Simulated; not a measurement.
## Quasiparticle gap of ZnCdTeSe (zincblende [001] superlattice)

How far does one-shot GW move the LDA gap of ZnCdTeSe (zincblende [001] superlattice)?

Main program and level: unnamed code; LDA, then G0W0 on it, plane waves, PAW.

**1. The structure**

The cell holds 12 atoms: 3 Cd, 3 Se, 3 Zn and 3 Te. Its edges and angles: a = 4.249 Å, b = 4.236 Å, c = 17.996 Å, α = 90.0°, β = 90.0°, γ = 90.0°. It derives from CdSe. Regions: CdSe, 6 atoms (3 Cd and 3 Se); ZnTe, 6 atoms (3 Zn and 3 Te). The structure's axis is c.

The structure was relaxed with LDA. The runs that relaxed it are not among those shown. Spin-orbit coupling is left out unless a step names it. The default PAW set here is soft_2. Its files were made with PBE.

**2. The LDA band structure**

Levels along a band path and on the mesh show where this functional puts the band edges.

This step: DFT, LDA, plane waves, PAW.

The input, input.yaml:

```yaml
crystal:
  lattice:
    - [4.2492964036, 0.0, 0.0]
    - [0.0, 4.236069047, 0.0]
    - [0.0, 0.0, 17.9959569019]
  atoms:
    - { symbol: Cd, position: [0.0, 0.0, 0.0467697432] }
    - { symbol: Se, position: [0.5, 0.0, 0.1303222771] }
    - { symbol: Cd, position: [0.5, 0.5, 0.2144357046] }
    - { symbol: Se, position: [0.0, 0.5, 0.2976188101] }
    - { symbol: Cd, position: [0.0, 0.0, 0.3815426286] }
    - { symbol: Se, position: [0.5, 0.0, 0.4653665666] }
    - { symbol: Zn, position: [0.5, 0.5, 0.5355704829] }
    - { symbol: Te, position: [0.0, 0.5, 0.6180159297] }
    - { symbol: Zn, position: [0.0, 0.0, 0.7010753836] }
    - { symbol: Te, position: [0.5, 0.0, 0.7839960361] }
    - { symbol: Zn, position: [0.5, 0.5, 0.8674105993] }
    - { symbol: Te, position: [0.0, 0.5, 0.9496250356] }
kpoints:
  mp_grid: { grid: [6, 6, 2] }
  band_path:
    path:
      - [[0.0, 0.0, 0.0], [0.5, 0.0, 0.0], [0.5, 0.5, 0.0], [0.0, 0.5, 0.0], [0.0, 0.0, 0.0], [0.0, 0.0, 0.5], [0.5, 0.0, 0.5], [0.5, 0.5, 0.5], [0.0, 0.5, 0.5], [0.0, 0.0, 0.5]]
      - [[0.5, 0.0, 0.0], [0.5, 0.0, 0.5]]
      - [[0.0, 0.5, 0.0], [0.0, 0.5, 0.5]]
      - [[0.5, 0.5, 0.0], [0.5, 0.5, 0.5]]
    npoints: 10
hamiltonian:
  xc: lda
scf:
  occupations: { method: fermi_dirac, width: 0.02 }
  n_extra_bands: 8
output:
  eigenvalues: true
  write_density: true
  write_potential: true
  elf: true
  volumetric_format: npy
```

The run is started by

```sh
$ dft run input.yaml --threads 3 --pin off --max-ram 92160MiB --backend cuda --events-out ev --progress --plain --runs-dir out --devices 1 --max-vram 13GiB
```

Numbers of over 12 decimals in the logs are rounded to 6 here.

What it wrote:

```text
scf.n_extra_bands = 8 over 96 filled bands (N_el = 192.0): the run solves 104 bands
GPUs: using 1 of 1 available (devices: 1).
Engine: dft, x86_64-unknown-linux-gnu
Pseudopotentials: kind: paw
Pseudopotential: Cd, paw, valence charge 20, recommended cutoff 420 eV (normal), Cd.paw
Pseudopotential: Se, paw, valence charge 16, recommended cutoff 420 eV (normal), Se.paw
Pseudopotential: Zn, paw, valence charge 12, recommended cutoff 420 eV (normal), Zn.paw
Pseudopotential: Te, paw, valence charge 16, recommended cutoff 420 eV (normal), Te.paw
Functional definition: SPW92
  exchange = slater_x
  correlation = pw_c
device memory: the entry about to start is reckoned to put 6.8 GiB on a device that reports 57.1 GiB free (of which the cap on the GPU budget leaves the run 13.0 GiB)
GPU FFT provider: cuFFT
GPU libraries: cuBLAS 13.8.2, cuFFT 12.4.0, cuSOLVER 12.3.4
Crystal: 12 atoms, lattice volume = 323.933 Å³
Basis set: ecut = 420 eV, 6269 PW (Γ)
Bands: 104, of which v1, the nominal top of the filled ones, is band 96 counted from 1 (95 counted from 0)
Symmetry: 4 space group operations
Space group: Pmm2 (ITA 25), of the structure as read, at distance tolerance 6.9e-5 Å
k-points: 32 of 72
Non-local potential: Cd, projectors of the file, l = 0: 3, l = 1: 2, l = 2: 2, l = 3: 1
Non-local potential: Se, projectors of the file, l = 0: 2, l = 1: 2, l = 2: 3, l = 3: 1
Non-local potential: Zn, projectors of the file, l = 0: 2, l = 1: 2, l = 2: 3, l = 3: 1
Non-local potential: Te, projectors of the file, l = 0: 2, l = 1: 2, l = 2: 2, l = 3: 2
PAW form: soft (Blöchl's): semilocal exchange-correlation on the pseudo side does not see the compensation charge
PAW frozen core: Cd, regenerated for the run's functional, and the local potential with it (the file was generated under x = pbe(κ = 0.804, μ = 0.219515), c = pbe(β = 0.066725))
PAW frozen core: Se, regenerated for the run's functional, and the local potential with it (the file was generated under x = pbe(κ = 0.804, μ = 0.219515), c = pbe(β = 0.066725))
PAW frozen core: Zn, regenerated for the run's functional, and the local potential with it (the file was generated under x = pbe(κ = 0.804, μ = 0.219515), c = pbe(β = 0.066725))
PAW frozen core: Te, regenerated for the run's functional, and the local potential with it (the file was generated under x = pbe(κ = 0.804, μ = 0.219515), c = pbe(β = 0.066725))
PAW one-centre angular grid: Cd, 590 points (default); XC on 64 Gauss nodes
PAW one-centre angular grid: Se, 590 points (default); XC on 64 Gauss nodes
PAW one-centre angular grid: Zn, 590 points (default); XC on 64 Gauss nodes
PAW one-centre angular grid: Te, 590 points (default); XC on 64 Gauss nodes
Initial density: superposition of atomic densities (neutral atoms: chi_scale 0, normalization atom), corrected by the library's trained network
Initial wavefunctions: pseudopotential atomic-orbital guess
GPU buffer pool allocated for 112500 grid points (all kernels)
GPU transforms: local potential and band sums: pruned to the plane-wave sphere, on 30×30×125
Functional: x = slater, c = lda
SCF iter   1: F=—  HF=-70729.435234 eV  |F-HF|=—  |Δ(HF+E_count)|=         —  Δρ=6.11e-3  dr2=9.43e-2  ethr=1.77e-3  ⟨swp⟩=6.1  Hψ=12348  notcnv=0
preconditioner: auto → Resta (q_TF=auto, 2.501 Å⁻¹)  ε∞=6.0  [insulator: Δε(μ)=0.534 eV  Ē_g=9.625 eV  σ=0.020 eV  W_gap=1.00  n_scr=86 (ndim 8)  ℏωp=21.4 eV  f_vac=0.143  D(μ)=0.00/eV (n_scr^D=0)  ε∞_Penn≈6.0]
SCF iter   2: F=—  HF=-70729.409024 eV  |F-HF|=—  |Δ(HF+E_count)|=   2.62e-2  Δρ=2.63e-3  dr2=1.75e-2  ethr=4.91e-5  ⟨swp⟩=2.1  Hψ=5868  notcnv=0  defer=82
SCF iter   3: F=—  HF=-70729.408147 eV  |F-HF|=—  |Δ(HF+E_count)|=   8.77e-4  Δρ=1.13e-3  dr2=2.86e-3  ethr=9.10e-6  ⟨swp⟩=2.0  Hψ=4510  notcnv=0  defer=82
SCF iter   4: F=—  HF=-70729.409301 eV  |F-HF|=—  |Δ(HF+E_count)|=   1.15e-3  Δρ=5.41e-4  dr2=7.41e-4  ethr=1.49e-6  ⟨swp⟩=2.0  Hψ=4495  notcnv=0  defer=82
SCF iter   5: F=—  HF=-70729.407117 eV  |F-HF|=—  |Δ(HF+E_count)|=   2.18e-3  Δρ=1.44e-4  dr2=8.47e-5  ethr=3.86e-7  ⟨swp⟩=2.0  Hψ=4468  notcnv=0  defer=82
SCF iter   6: F=—  HF=-70729.409024 eV  |F-HF|=—  |Δ(HF+E_count)|=   1.91e-3  Δρ=5.06e-5  dr2=1.18e-5  ethr=4.41e-8  ⟨swp⟩=2.1  Hψ=4376  notcnv=0  defer=82
SCF iter   7: F=—  HF=-70729.409028 eV  |F-HF|=—  |Δ(HF+E_count)|=   4.84e-6  Δρ=2.19e-5  dr2=1.69e-6  ethr=6.15e-9  ⟨swp⟩=2.0  Hψ=5930  notcnv=0  defer=82
SCF iter   8: F=—  HF=-70729.409028 eV  |F-HF|=—  |Δ(HF+E_count)|=   1.35e-7  Δρ=1.33e-5  dr2=4.03e-7  ethr=8.79e-10  ⟨swp⟩=2.0  Hψ=5932  notcnv=0  defer=82
SCF iter   9: F=-70729.409028 eV  HF=-70729.409028 eV  |F-HF|=3.56e-8  |Δ(HF+E_count)|=   6.93e-8  Δρ=4.48e-6  dr2=5.75e-8  ethr=5.21e-11  ⟨swp⟩=7.8  Hψ=10824  notcnv=0
SCF 1 converged in 9 iterations: F = -70729.409028 eV  dr2 = 5.75e-8
  greatest PAW one-centre occupation: 1.000 electrons in one spin orbital (limit 2), on the Cd atom at site 0 (counted from 0), in its partial waves of l = 0
device memory: the entry about to start is reckoned to put 6.1 GiB on a device that reports 58.6 GiB free (of which the cap on the GPU budget leaves the run 13.0 GiB)
NSCF: frozen V_eff on 124 k-points
SCF converged after 9 iterations
Free energy (F): -70729.409028 eV
Harris-Foulkes:  -70729.409028 eV  (|F-HF|=3.56e-8)
Internal energy: -70729.409028 eV  (E = F + TS)
E sigma→0 (E₀):  -70729.409028 eV
Entropy (-TS):   -0.000000 eV (-0.000 meV/atom)
Fermi energy:    8.026977 eV
--- Per-component energies (eV) ---
  E_band       = -3461.666326
  E_kinetic    = 2818.525079
  E_local      = -30746.015019  (includes V_loc(G=0)·N_el)
  E_nonlocal   = -710.197738
  E_hartree    = 14969.100818
  E_xc         = -1617.470621
  E_vxc        = -1437.536317  (∫ρ·V_xc dr)
  E_paw        = -36121.644342  (= ΣΔE_a)
  E_vpaw       = -3324.645063  (= ΣTr[D̂ρ^β])
  E_aug_tail   = -0.003281  (compensation charges beyond the density's cutoff)
  E_ewald      = -19337.363125
  E_core_change = 15.659201  (= ΣΔE_core)
  E_smearing   = -0.000000  (= −TS)
  E_closure    = -0.000000  (closes the sum)
  Σ components = -70729.409028   (vs F -70729.409028, Δ=0.00e0)
--- Band table (eV; the first three rows and the last of 32) ---
  k-point 0: bands = [... 92 lower, 6.9382, 7.5191, 7.6441, 7.7677, 8.2824, 9.8790, 10.0380, 10.0856, ... 4 higher]
  k-point 1: bands = [... 92 lower, 7.1567, 7.1856, 7.5615, 7.7182, 8.9906, 9.3004, 9.9770, 10.0446, ... 4 higher]
  k-point 2: bands = [... 92 lower, 6.9084, 6.9562, 7.2803, 7.5599, 9.2957, 9.9952, 10.2185, 10.3058, ... 4 higher]
  k-point 31: bands = [... 92 lower, 5.2816, 5.3110, 5.3500, 5.4219, 10.3964, 10.4148, 10.4538, 10.5371, ... 4 higher]
```

Wall time 19 s (1 × NVIDIA H100 80GB HBM3 (shared by 6 runs) with 3 threads of AMD EPYC 7R13 (Zen 3), shared host); peak memory 1.4 GiB.

Numbers from this step:

```yaml
filled_bands: 96
gap: 0.5147 eV
valence_top_at: Γ
conduction_bottom_at: Γ
least_direct_gap: 0.5147 eV
```

Over mesh and path the gap is 0.515 eV, direct, at k = Γ.

The electronic bands at the labelled points (eV, zero at the top of the highest nominally filled band):

```
    point  band 93  band 94  band 95  band 96  band 97  band 98  band 99  band 100
        Γ    -0.83    -0.25    -0.12     0.00     0.51     2.11     2.27      2.32
  halfway    -0.80    -0.77    -0.72    -0.14     1.79     1.90     2.47      2.70
        X    -1.27    -0.94    -0.93    -0.43     1.83     2.08     2.30      2.38
  halfway    -1.83    -1.76    -1.64    -1.53     2.81     2.93     3.12      3.16
        S    -2.43    -2.39    -2.32    -2.27     2.29     2.34     2.52      2.67
  halfway    -1.82    -1.77    -1.65    -1.59     2.79     3.00     3.06      3.13
        Y    -1.29    -0.97    -0.96    -0.90     2.03     2.11     2.22      2.28
  halfway    -0.85    -0.79    -0.66    -0.32     1.78     1.99     2.55      2.68
        Γ    -0.83    -0.25    -0.12     0.00     0.51     2.11     2.27      2.32
  halfway    -0.70    -0.56    -0.16    -0.02     0.83     1.90     2.22      2.29
        Z    -0.61    -0.58    -0.21    -0.05     1.22     1.53     2.21      2.28
  halfway    -0.86    -0.71    -0.69    -0.16     1.64     2.18     2.52      2.68
        U    -1.06    -0.94    -0.93    -0.43     1.53     1.93     2.52      2.92
  halfway    -1.93    -1.76    -1.63    -1.55     2.76     2.82     3.04      3.13
        R    -2.49    -2.46    -2.42    -2.35     2.63     2.65     2.69      2.77
  halfway    -1.91    -1.89    -1.66    -1.60     2.73     2.86     3.10      3.11
        T    -1.04    -0.97    -0.96    -0.90     1.63     1.85     2.74      2.84
  halfway    -0.88    -0.68    -0.65    -0.36     1.65     2.31     2.61      2.64
        Z    -0.61    -0.58    -0.21    -0.05     1.22     1.53     2.21      2.28
jump to X    -1.27    -0.94    -0.93    -0.43     1.83     2.08     2.30      2.38
  halfway    -1.17    -0.94    -0.93    -0.43     1.64     2.04     2.32      2.70
        U    -1.06    -0.94    -0.93    -0.43     1.53     1.93     2.52      2.92
jump to Y    -1.29    -0.97    -0.96    -0.90     2.03     2.11     2.22      2.28
  halfway    -1.15    -0.97    -0.96    -0.90     1.75     1.97     2.46      2.60
        T    -1.04    -0.97    -0.96    -0.90     1.63     1.85     2.74      2.84
jump to S    -2.43    -2.39    -2.32    -2.27     2.29     2.34     2.52      2.67
```

Electrostatic potential energy in the ca plane at fractional y = 0.000, with atoms of Cd and Se and Zn and Te within 0.2 Å of it. With pseudopotentials it is smooth inside the atoms' cores, unlike the true potential.

Ten even steps from '0' (-22 eV) to '9' (13 eV), each cell a mean:
```
30014899999999620026999999997200169999999997
63247899999999852247899999998622578899999998
87777557999999987776568999999988754478999999
99973333799999999863434899999998558647999999
99963663699999999844653799999998489956999999
99963553699999999853643899999998479946999999
98885335899999998874336999999998645448999999
75567778999999875567789999999866776689999999
41126899999999731137999999998400378999999998
20004899999999610015899999997100069999999997
```
Columns run along c (18.0 Å; values clipped at the 3rd and 97th percentile), rows up along a (4.2 Å). Atoms in or near the plane, at fractional coordinates: Cd at (0.05, 0.00), Se at (0.13, 0.50), Cd at (0.38, 0.00), Se at (0.47, 0.50), Zn at (0.70, 0.00), Te at (0.78, 0.50).

ELF in the ca plane at fractional y = 0.000, with atoms of Cd and Se and Zn and Te within 0.2 Å of it. It is the smooth field of the valence electrons, not physical close to the nuclei.

Ten even steps from '0' (0.00) to '9' (0.84), each cell a mean:
```
47863211000001257852210000012100123210000012
34432554200001234423553100012211356642000012
22237887520000122248987410001224676665200001
11479778841000012589788730000136742356410000
01688338862000003797249841000047521046510000
01588558851000002698469840000137620146510000
11369988730000112379988620000135764466300000
23324776410000123225876300011222477664100011
35642332100001246632332000012210235431000012
48963110000001259952110000122100022100000112
```
Columns run along c (18.0 Å), rows up along a (4.2 Å). Atoms in or near the plane, at fractional coordinates: Cd at (0.05, 0.00), Se at (0.13, 0.50), Cd at (0.38, 0.00), Se at (0.47, 0.50), Zn at (0.70, 0.00), Te at (0.78, 0.50).

[end of part 1 of 2]

[Paths, hosts, dates, memory and timing lines, banners, echoed tables and standing remarks are left out of the program output.]

[Logs are printed without paths, hosts, clocks, repeated set-up lines and the standing remarks that a program may print on its own settings, such as how far it seeks lower states.]

[Runs of the session that timed out or met a known fault of the program may be left out.]

[Cells called generated may have been cut or substituted from an entry of the Crystallography Open Database or the Materials Project.]

[Hosts, paths, dates, database ids (printed as entryN), source tags and the programs' standing remarks are cut or masked in the printed files.]

[Where an RPA ε∞ is given, it is that of the G0W0 mesh and is not shown converged in it. Names of k-points follow the symmetry that the program found, which can be lower than the space group named. Band edges on a path are those of the sampled points; other points can move an edge, and change direct to indirect where valleys lie close.]

[Hybrid gaps are those of their k-mesh and are not shown converged in it.]
